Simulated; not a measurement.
# Electroresistance of Zr/AlN/NbC, part 2 of 3

Wanted: the change of resistance of Zr/AlN/NbC with the barrier's polarity. The lower electrode is Zr hcp(0001), the upper one NbC rock salt(111); the barrier is AlN wurtzite(0001) (whole bilayers). In the first transport cell, after relaxation, the nearest pair of electrode and barrier is Zr–N at 2.50 Å, at a slant, at the lower face and C–N at 2.42 Å, along the normal, at the upper one. All share a net of side 3.13 Å, which strains the lower electrode by -3.1 %, the upper one by -1.6 % and the barrier by +0.0 %, against typed lattice constants near PBE's. The first steps treat the bulk electrodes alone.

PBE DFT, plane waves, PAW files (the session's first sound run).

So far. Step 4 (Relaxing the interfaces, box 38.8 Å, polarity N face on …): The largest force component on a free atom ends at 0.018 eV/Å. At one or more of this run's solves the program warned of density in the dipole ramp over its bound, where dipole, forces and levels can be off. Step 5 (The open system: T(E), polarity N face on the lower …): At the Fermi level the transmission is 3.2e-4, as a zone mean for one spin on this coarse mesh.

### 6. Conductance, polarity N face on the lower electrode, gap between the electrodes 11.77 Å

The conductance needs T(E) within ten thermal energies of the Fermi level, on steps under 1.5 kT, and a finer mesh (30×30), since the current can rest on few wavevectors.

Input file input.yaml:

```yaml
crystal:
  lattice:
    - [3.13, 0.0, 0.0]
    - [-1.565, 2.7106595138, 0.0]
    - [0.0, 0.0, 70.5792563928]
  atoms:
    - { symbol: Zr, position: [0.0, 0.0, 0.0991792824] }
    - { symbol: Zr, position: [0.33333333, 0.66666667, 0.1369413823] }
    - { symbol: Zr, position: [0.0, 0.0, 0.1747034823] }
    - { symbol: Zr, position: [0.33333333, 0.66666667, 0.2124655823] }
    - { symbol: Zr, position: [0.0, 0.0, 0.2502276822] }
    - { symbol: Zr, position: [0.33333333, 0.66666667, 0.2879897822] }
    - { symbol: Zr, position: [0.0, 0.0, 0.3257518821] }
    - { symbol: Zr, position: [0.33333333, 0.66666667, 0.3635139821] }
    - { symbol: Zr, position: [0.0, 0.0, 0.4012760821] }
    - { symbol: Zr, position: [0.33333333, 0.66666667, 0.439038182] }
    - { symbol: Zr, position: [0.0, 0.0, 0.4773846849] }
    - { symbol: "N", position: [0.33333333, 0.66666667, 0.501809909] }
    - { symbol: Al, position: [0.66666667, 0.33333333, 0.5117106404] }
    - { symbol: "N", position: [0.66666667, 0.33333333, 0.5381703427] }
    - { symbol: Al, position: [0.33333333, 0.66666667, 0.5474681524] }
    - { symbol: "N", position: [0.33333333, 0.66666667, 0.5740033133] }
    - { symbol: Al, position: [0.66666667, 0.33333333, 0.5833376526] }
    - { symbol: "N", position: [0.66666667, 0.33333333, 0.6098973864] }
    - { symbol: Al, position: [0.33333333, 0.66666667, 0.6209816876] }
    - { symbol: C, position: [0.66666667, 0.33333333, 0.6441324045] }
    - { symbol: Nb, position: [0.0, 0.0, 0.6601067802] }
    - { symbol: C, position: [0.33333333, 0.66666667, 0.6786232369] }
    - { symbol: Nb, position: [0.66666667, 0.33333333, 0.6971396937] }
    - { symbol: C, position: [0.0, 0.0, 0.7156561504] }
    - { symbol: Nb, position: [0.33333333, 0.66666667, 0.7341726071] }
    - { symbol: C, position: [0.66666667, 0.33333333, 0.7526890638] }
    - { symbol: Nb, position: [0.0, 0.0, 0.7712055206] }
    - { symbol: C, position: [0.33333333, 0.66666667, 0.7897219773] }
    - { symbol: Nb, position: [0.66666667, 0.33333333, 0.808238434] }
    - { symbol: C, position: [0.0, 0.0, 0.8267548907] }
    - { symbol: Nb, position: [0.33333333, 0.66666667, 0.8452713474] }
    - { symbol: C, position: [0.66666667, 0.33333333, 0.8637878042] }
    - { symbol: Nb, position: [0.0, 0.0, 0.8823042609] }
    - { symbol: C, position: [0.33333333, 0.66666667, 0.9008207176] }
kpoints:
  mp_grid: { grid: [12, 12, 1] }
scf:
  occupations: { method: fermi_dirac, width: 0.1 }
  max_iter: 150
hamiltonian:
  xc: pbe
output:
  transmission:
    kmesh: [30, 30]
    e_range: [-0.26, 0.27]
    de: 0.0375
    leads: [[4, 6], [26, 28]]
```

On the command line:

```console
> dft run input.yaml --threads 4 --pin off --max-ram 12288MiB --backend cpu --events-out ev --progress --plain --runs-dir out
```

The job ended after 6.8 min (4 threads of Arm Neoverse V1, shared host; peak memory 3.2 GiB; 20 min of CPU time).

Numbers from this step:

| Property | Result |
| --- | --- |
| transmission at the Fermi level (a spin, zone mean) | 4.23e-4 |
| channels of the lower lead | 0.7256 |
| channels of the upper lead | 1.22 |
| ballistic conductance of the lower lead | 6.91e14 S/m² |
| ballistic conductance of the upper lead | 1.11e15 S/m² |
| junction conductance | 3.97e11 S/m² |
| error estimates by source, in the log's order | 0.7, 2.1, 14.3, 45.9, 7.1 % |
| resistance-area product beyond the leads | 2.515 Ω um² |

One spin. The transmission, zone mean by energy, zero at the Fermi level:

| energy (eV) | transmission, zone mean |
| --- | --- |
| -0.260 | 8.7e-4 |
| -0.223 | 7.8e-4 |
| -0.185 | 7.0e-4 |
| -0.147 | 6.8e-4 |
| -0.110 | 6.0e-4 |
| -0.072 | 5.0e-4 |
| -0.035 | 4.7e-4 |
| 0.003 | 4.2e-4 |
| 0.040 | 3.9e-4 |
| 0.077 | 3.7e-4 |
| 0.115 | 3.5e-4 |
| 0.152 | 3.3e-4 |
| 0.190 | 3.1e-4 |
| 0.228 | 3.3e-4 |
| 0.265 | 3.1e-4 |

One spin. Open channels, zone mean against energy, zero at the Fermi level:

| energy (eV) | lower lead | upper lead |
| --- | --- | --- |
| -0.260 | 0.63 | 1.11 |
| -0.223 | 0.63 | 1.11 |
| -0.185 | 0.626 | 1.12 |
| -0.147 | 0.672 | 1.14 |
| -0.110 | 0.659 | 1.14 |
| -0.072 | 0.599 | 1.14 |
| -0.035 | 0.666 | 1.23 |
| 0.003 | 0.726 | 1.22 |
| 0.040 | 0.859 | 1.22 |
| 0.077 | 1.05 | 1.24 |
| 0.115 | 1.19 | 1.25 |
| 0.152 | 1.22 | 1.25 |
| 0.190 | 1.22 | 1.27 |
| 0.228 | 1.23 | 1.29 |
| 0.265 | 1.28 | 1.29 |

Transmission over k1 and k2. At 0.0025 eV from the Fermi level.

Ten even steps from '0' (0.00 × 1e-3) to '9' (8.34 × 1e-3), each cell a mean:
```
341000000000001332000000000001
010000000000000010000000000000
000000000000000000000000000000
000000000000000000000000000000
000000000000000000000000000000
000000000000000000000000000000
000000000010000000000000000000
000000000100000000000000000000
000000000101233210000000000000
310000000101247742000000000023
540000000000249784201000000004
332000000000024885210100000001
010000000000002343210100000000
000000000000000011100100000000
000000000000000000001000000000
000000000000000000000000000000
000000000000000000000000000000
000000000000000000000000000000
000000000000000000000000000000
000000000000000000000000000000
310000000000023210000000000013
531000000000024531000000000024
```
Columns: k1 (b1) from -0.5 to 0.467; rows upwards: k2 (b2) from -0.5 to 0.467.

G = 4.0e11 S/m² (1/G = 2.52 Ω µm²). The largest error estimate is 46 %, from the leads' potential steps. In the worse lead the potential repeats within 61 meV, which the program flags as too much for a lead, so G carries that doubt. By hand, Landauer's formula with T at one energy: G = (e²/h) ΣT / A = 3.874e-5 S × 8.5e-4 / 8.484 Å² = 3.9e11 S/m², with T summed over both spins. The printed value averages T over the Fermi window and is 1.0 times this.

### 7. Relaxation, box 39.5 Å, polarity Al face on the lower electrode

This step: PBE DFT, plane waves, PAW files.

System of this step: Zr/AlN/NbC. The cell holds 16 atoms: 4 Zr, 4 Al, 4 N, 2 C and 2 Nb. Its edges and angles: a = 3.130 Å, b = 3.130 Å, c = 39.494 Å, α = 90.0°, β = 90.0°, γ = 120.0°. Vacuum lies along c.

The new interface needs a relaxation of its own, since bond lengths at the faces set the dipole and the overlap. A short slab in vacuum serves: only the barrier and the layers next to it are taken over, and later cells can add or drop layers in the barrier's middle. The dipole correction removes the field that unlike faces would set up across the vacuum.

Input file input.yaml:

```yaml
crystal:
  lattice:
    - [3.13, 0.0, 0.0]
    - [-1.565, 2.7106595138, 0.0]
    - [0.0, 0.0, 39.494273187]
  atoms:
    - { symbol: Zr, position: [0.33333333, 0.66666667, 0.2025610134] }
    - { symbol: Zr, position: [0.0, 0.0, 0.2694320167] }
    - { symbol: Zr, position: [0.33333333, 0.66666667, 0.33630302] }
    - { symbol: Zr, position: [0.0, 0.0, 0.4031740232] }
    - { symbol: Al, position: [0.33333333, 0.66666667, 0.4641238687] }
    - { symbol: "N", position: [0.66666667, 0.33333333, 0.4791224989] }
    - { symbol: Al, position: [0.66666667, 0.33333333, 0.5276773866] }
    - { symbol: "N", position: [0.33333333, 0.66666667, 0.5426760168] }
    - { symbol: Al, position: [0.33333333, 0.66666667, 0.5912309046] }
    - { symbol: "N", position: [0.66666667, 0.33333333, 0.6062295348] }
    - { symbol: Al, position: [0.66666667, 0.33333333, 0.6547844225] }
    - { symbol: "N", position: [0.33333333, 0.66666667, 0.6697830527] }
    - { symbol: C, position: [0.66666667, 0.33333333, 0.6976351921] }
    - { symbol: Nb, position: [0.0, 0.0, 0.7309031236] }
    - { symbol: C, position: [0.33333333, 0.66666667, 0.7641710551] }
    - { symbol: Nb, position: [0.66666667, 0.33333333, 0.7974389866] }
kpoints:
  mp_grid: { grid: [8, 8, 1] }
scf:
  occupations: { method: fermi_dirac, width: 0.1 }
  max_iter: 150
hamiltonian:
  xc: pbe
efield:
  axis: 3
  dipole_correction: true
relax:
  f_tol: 0.04
  max_steps: 90
output:
  forces: true
```

Run time: 58 s. Hardware: 4 threads; peak memory 0.93 GiB.

Relaxation path:

| step | energy less that of the first step (eV) | largest force component (eV/Å) |
| --- | --- | --- |
| 1 | 0.0000 | 9.4172 |
| 2 | -1.6244 | 6.7339 |
| 3 | -2.9405 | 3.3908 |
| 4 | -3.7310 | 1.0661 |
| 5 | -3.9102 | 0.4524 |
| 6 | -3.9619 | 0.3100 |
| 7 | -3.9780 | 0.1327 |
| 8 | -3.9847 | 0.0876 |
| 9 | -3.9855 | 0.0502 |
| 10 | -3.9858 | 0.0358 |

Forces are held to the 6 operations that the run works with; a distortion that breaks them can't arise in this run.

The atoms that moved most (Å):

| atom | dx | dy | dz | length |
| --- | --- | --- | --- | --- |
| C13 | 0.000 | 0.000 | 0.822 | 0.822 |
| C15 | 0.000 | 0.000 | 0.750 | 0.750 |
| Nb14 | 0.000 | 0.000 | 0.540 | 0.540 |
| Nb16 | 0.000 | 0.000 | 0.494 | 0.494 |
| Zr2 | 0.000 | 0.000 | -0.459 | 0.459 |
| N12 | 0.000 | 0.000 | -0.456 | 0.456 |
| Zr4 | 0.000 | 0.000 | -0.423 | 0.423 |
| Zr3 | 0.000 | 0.000 | -0.380 | 0.380 |

This step gave:

* free energy: -30032.9393 eV
* Fermi energy: 6.827 eV

The largest force component on a free atom ends at 0.036 eV/Å. At one or more of this run's solves the program warned of density in the dipole ramp over its bound, where dipole, forces and levels can be off.

### 8. Transmission over a wide range of energy, polarity Al face on the lower electrode, gap between the electrodes 12.87 Å

This step: PBE DFT, plane waves, PAW files; ballistic transmission by layer matching between semi-infinite leads.

System of this step: Zr/AlN/NbC. The cell holds 34 atoms: 11 Zr, 4 Al, 4 N, 8 C and 7 Nb. Its edges and angles: a = 3.130 Å, b = 3.130 Å, c = 71.481 Å, α = 90.0°, β = 90.0°, γ = 120.0°. Regions: left electrode, 11 atoms (11 Zr); barrier, 8 atoms (4 Al and 4 N); right electrode, 15 atoms (8 C and 7 Nb). Vacuum lies along c.

A wide window again for the changed junction, to set beside the first polarity.

Input file input.yaml:

```yaml
crystal:
  lattice:
    - [3.13, 0.0, 0.0]
    - [-1.565, 2.7106595138, 0.0]
    - [0.0, 0.0, 71.4809141406]
  atoms:
    - { symbol: Zr, position: [0.0, 0.0, 0.0979282384] }
    - { symbol: Zr, position: [0.33333333, 0.66666667, 0.1352140085] }
    - { symbol: Zr, position: [0.0, 0.0, 0.1724997787] }
    - { symbol: Zr, position: [0.33333333, 0.66666667, 0.2097855488] }
    - { symbol: Zr, position: [0.0, 0.0, 0.247071319] }
    - { symbol: Zr, position: [0.33333333, 0.66666667, 0.2843570892] }
    - { symbol: Zr, position: [0.0, 0.0, 0.3216428593] }
    - { symbol: Zr, position: [0.33333333, 0.66666667, 0.3589286295] }
    - { symbol: Zr, position: [0.0, 0.0, 0.3962143996] }
    - { symbol: Zr, position: [0.33333333, 0.66666667, 0.4335001698] }
    - { symbol: Zr, position: [0.0, 0.0, 0.4698503262] }
    - { symbol: Al, position: [0.33333333, 0.66666667, 0.5087720905] }
    - { symbol: "N", position: [0.66666667, 0.33333333, 0.5166713399] }
    - { symbol: Al, position: [0.66666667, 0.33333333, 0.5442966821] }
    - { symbol: "N", position: [0.33333333, 0.66666667, 0.5513475286] }
    - { symbol: Al, position: [0.33333333, 0.66666667, 0.5790764956] }
    - { symbol: "N", position: [0.66666667, 0.33333333, 0.5852766328] }
    - { symbol: Al, position: [0.66666667, 0.33333333, 0.6138647021] }
    - { symbol: "N", position: [0.33333333, 0.66666667, 0.61669046] }
    - { symbol: C, position: [0.66666667, 0.33333333, 0.6499496381] }
    - { symbol: Nb, position: [0.0, 0.0, 0.6643941814] }
    - { symbol: C, position: [0.33333333, 0.66666667, 0.6826770722] }
    - { symbol: Nb, position: [0.66666667, 0.33333333, 0.700959963] }
    - { symbol: C, position: [0.0, 0.0, 0.7192428537] }
    - { symbol: Nb, position: [0.33333333, 0.66666667, 0.7375257445] }
    - { symbol: C, position: [0.66666667, 0.33333333, 0.7558086353] }
    - { symbol: Nb, position: [0.0, 0.0, 0.7740915261] }
    - { symbol: C, position: [0.33333333, 0.66666667, 0.7923744169] }
    - { symbol: Nb, position: [0.66666667, 0.33333333, 0.8106573077] }
    - { symbol: C, position: [0.0, 0.0, 0.8289401985] }
    - { symbol: Nb, position: [0.33333333, 0.66666667, 0.8472230893] }
    - { symbol: C, position: [0.66666667, 0.33333333, 0.86550598] }
    - { symbol: Nb, position: [0.0, 0.0, 0.8837888708] }
    - { symbol: C, position: [0.33333333, 0.66666667, 0.9020717616] }
kpoints:
  mp_grid: { grid: [12, 12, 1] }
scf:
  occupations: { method: fermi_dirac, width: 0.1 }
  max_iter: 150
hamiltonian:
  xc: pbe
output:
  transmission:
    kmesh: [12, 12]
    e_range: [-2, 3]
    de: 0.1
    leads: [[4, 6], [26, 28]]
  dos: { projected: true, e_range: [-6, 5], de: 0.05 }
  write_potential: true
  write_density: true
  volumetric_format: npy
```

The job ended after 4.1 min (4 threads; peak memory 3.7 GiB).

This step gave:

```yaml
free_energy: -83590.1993 eV
fermi_energy: 10.94 eV
transmission_at_the_fermi_level_a_spin_zone_mean: 0.04464
channels_of_the_lower_lead: 0.6597
channels_of_the_upper_lead: 1.25
potential_step_in_the_lower_lead: 61.4 meV
potential_step_in_the_upper_lead: 15.3 meV
```

One spin. Table of transmission, zone mean by energy, zero at the Fermi level:

| energy (eV) | transmission, zone mean |
| --- | --- |
| -2.00 | 0.0257 |
| -1.90 | 2.1e-29 |
| -1.70 | 1.6e-30 |
| -1.60 | 0.00213 |
| -1.50 | 0.00843 |
| -1.40 | 0.0296 |
| -1.30 | 0.0135 |
| -1.20 | 0.0395 |
| -1.10 | 0.0635 |
| -0.90 | 0.0323 |
| -0.80 | 0.0139 |
| -0.60 | 0.0129 |
| -0.50 | 0.0219 |
| -0.40 | 0.0406 |
| -0.20 | 0.0164 |
| -0.10 | 0.0325 |
| 0.00 | 0.0446 |
| 0.10 | 0.107 |
| 0.20 | 0.0187 |
| 0.30 | 0.00925 |
| 0.40 | 0.00312 |
| 0.60 | 0.00603 |
| 0.70 | 0.00234 |
| 0.80 | 0.00781 |
| 1.00 | 0.00131 |
| 1.10 | 6.9e-4 |
| 1.20 | 3.6e-4 |
| 1.40 | 4.4e-4 |
| 1.50 | 2.9e-4 |
| 1.60 | 4.5e-4 |
| 1.80 | 3.1e-4 |
| 1.90 | 3.9e-4 |
| 2.10 | 0.00114 |
| 2.20 | 2.3e-4 |
| 2.30 | 4.9e-4 |
| 2.50 | 2.3e-4 |
| 2.60 | 1.4e-4 |
| 2.70 | 9.4e-5 |
| 2.90 | 7.7e-5 |
| 3.00 | 6.0e-5 |

One spin. The open channels, zone mean by energy, zero at the Fermi level:

| energy (eV) | lower lead | upper lead |
| --- | --- | --- |
| -2.00 | 0.868 | 0.458 |
| -1.90 | 0.826 | 0.333 |
| -1.70 | 0.493 | 0.333 |
| -1.60 | 0.535 | 0.458 |
| -1.50 | 0.618 | 0.535 |
| -1.30 | 0.979 | 0.514 |
| -1.20 | 0.896 | 0.646 |
| -1.10 | 0.938 | 0.604 |
| -0.90 | 1.10 | 0.938 |
| -0.80 | 1.35 | 0.938 |
| -0.60 | 1.27 | 0.965 |
| -0.50 | 0.854 | 1.01 |
| -0.40 | 0.771 | 0.965 |
| -0.20 | 0.535 | 1.21 |
| -0.10 | 0.618 | 1.25 |
| 0.00 | 0.660 | 1.25 |
| 0.20 | 1.31 | 1.33 |
| 0.30 | 1.31 | 1.29 |
| 0.40 | 1.26 | 1.39 |
| 0.60 | 1.15 | 1.39 |
| 0.70 | 1.19 | 1.47 |
| 0.80 | 1.28 | 1.60 |
| 1.00 | 0.924 | 1.81 |
| 1.10 | 0.847 | 1.76 |
| 1.20 | 1.01 | 1.81 |
| 1.40 | 0.910 | 1.51 |
| 1.50 | 0.951 | 1.51 |
| 1.60 | 1.37 | 1.81 |
| 1.80 | 1.12 | 1.93 |
| 1.90 | 1.20 | 2.18 |
| 2.10 | 1.12 | 2.17 |
| 2.20 | 1.03 | 2.04 |
| 2.30 | 1.12 | 1.96 |
| 2.50 | 1.24 | 1.44 |
| 2.60 | 1.28 | 1.48 |
| 2.70 | 1.28 | 1.27 |
| 2.90 | 1.09 | 1.15 |
| 3.00 | 1.09 | 1.15 |

Transmission over k1 and k2. At 0.0000 eV from the Fermi level.

Ten even steps from '_' (0.000) to '@' (0.830):
```
________________________
________________________
________________________
________..__..__________
__________@@@@__________
________..@@**@@..______
____________@@@@________
____________..__..______
________________________
________________________
________________________
________________________
```
Columns: k1 (b1) from -0.5 to 0.417; rows upwards: k2 (b2) from -0.5 to 0.417.

Open channels of the lower lead over k1 and k2. At 0.0000 eV from the Fermi level.

Ten even steps from '_' (0.00) to '@' (2.00):
```
________________@@@@@@@@
________@@________@@__@@
@@________________@@@@@@
____@@__@@++@@__@@____@@
________++@@@@++________
++______@@@@@@@@@@______
__________++@@@@++______
__@@____@@__@@++@@__@@__
@@@@@@@@________________
__@@__@@________@@______
__@@@@@@@@______________
++____@@____++____@@____
```
Columns: k1 (b1) from -0.5 to 0.417; rows upwards: k2 (b2) from -0.5 to 0.417.

Open channels of the upper lead over k1 and k2. At 0.0000 eV from the Fermi level.

Ten even steps from '_' (0.00) to '@' (3.00):
```
------****--------------
--------------------__--
****------------****----
--**----******----**----
--------********--------
--------****@@****------
----------********------
------**----******----**
**----****------------**
----__------------------
----------------****----
------**----------**----
```
Columns: k1 (b1) from -0.5 to 0.417; rows upwards: k2 (b2) from -0.5 to 0.417.

Projected DOS an atom over height of the atomic layer and energy from the Fermi level. Layers: Zr Zr Zr Zr Zr Zr Zr Zr Zr Zr Zr Al N Al N AlN AlN C Nb C Nb C Nb C Nb C Nb C Nb C Nb C; projections on atoms miss part of the total, and the computed bands can run out at the top of the range; a column is the mean of 2 neighbouring layers, the last of those left over.

Ten even steps from '0' (0.00 states/eV) to '9' (1.95 states/eV), each cell a mean:
```
6555650001234333
6777730001233322
5666620000222221
8888750000222222
8787740000111111
8666530031112224
6444440062111114
7777630032111113
7766740132111003
4555520331001115
6555521621000002
6666622520000001
5565623621100103
3444413422111114
1212113423111111
0000013214222243
0100102227655573
0000002214999971
0000001223566651
0000001201222220
0000001212222220
0000014301222210
```
Columns: height of the atomic layer (Å) from 8.33 to 63.8 (not evenly spaced); rows upwards: energy from the Fermi level (eV) from -6 to 2.05.

At the Fermi level the transmission is 0.045, as a zone mean for one spin on this coarse mesh. At the Fermi level the layers of this cell's barrier hold from 0.031 to 0.71 states an eV and atom. In the worse lead the potential repeats within 61 meV, which the program flags as too much for a lead, so G carries that doubt.

### 9. Conductance on a fine mesh, polarity Al face on the lower electrode, gap between the electrodes 12.87 Å

The conductance of the changed junction, on the mesh and energies of the first conductance run.

Edit input.yaml of step 8 so:

```diff
@@ -49,9 +49,5 @@
   transmission:
-    kmesh: [12, 12]
-    e_range: [-2, 3]
-    de: 0.1
+    kmesh: [30, 30]
+    e_range: [-0.26, 0.27]
+    de: 0.0375
     leads: [[4, 6], [26, 28]]
-  dos: { projected: true, e_range: [-6, 5], de: 0.05 }
-  write_potential: true
-  write_density: true
-  volumetric_format: npy
```

It took 6.5 min on 4 threads; peak memory 3.2 GiB; 20 min of CPU time.

Numbers from this step:

```
transmission at the Fermi level (a spin, zone mean) : 0.04823
channels of the lower lead                          : 0.7389
channels of the upper lead                          : 1.22
ballistic conductance of the lower lead             : 6.95e14 S/m²
junction conductance                                : 4.58e13 S/m²
error estimates by source, in the log's order       : 1, 1.7, 9.9, 100.3, 16.9 %
resistance-area product beyond the leads            : 0.02066 Ω um²
```

One spin. The transmission, zone mean by energy, zero at the Fermi level:

| energy (eV) | transmission, zone mean |
| --- | --- |
| -0.260 | 0.0241 |
| -0.223 | 0.0268 |
| -0.185 | 0.0264 |
| -0.147 | 0.0321 |
| -0.110 | 0.0335 |
| -0.072 | 0.0368 |
| -0.035 | 0.0420 |
| 0.003 | 0.0482 |
| 0.040 | 0.0580 |
| 0.077 | 0.0799 |
| 0.115 | 0.113 |
| 0.152 | 0.0485 |
| 0.190 | 0.0192 |
| 0.228 | 0.0120 |
| 0.265 | 0.00994 |

One spin. The open channels, zone mean by energy, zero at the Fermi level:

| energy (eV) | lower lead | upper lead |
| --- | --- | --- |
| -0.260 | 0.63 | 1.11 |
| -0.223 | 0.617 | 1.11 |
| -0.185 | 0.626 | 1.13 |
| -0.147 | 0.672 | 1.14 |
| -0.110 | 0.659 | 1.14 |
| -0.072 | 0.586 | 1.15 |
| -0.035 | 0.666 | 1.23 |
| 0.003 | 0.739 | 1.22 |
| 0.040 | 0.852 | 1.23 |
| 0.077 | 1.06 | 1.24 |
| 0.115 | 1.18 | 1.25 |
| 0.152 | 1.21 | 1.27 |
| 0.190 | 1.22 | 1.27 |
| 0.228 | 1.22 | 1.29 |
| 0.265 | 1.28 | 1.29 |

(Part 2 of 3 ends here.)

[Logs are printed without paths, hosts, clocks, repeated set-up lines and the standing remarks that a program may print on its own settings, such as how far it seeks lower states.]

[Hosts, paths, dates, database ids (printed as entryN), source tags and the programs' standing remarks are cut or masked in the printed files.]
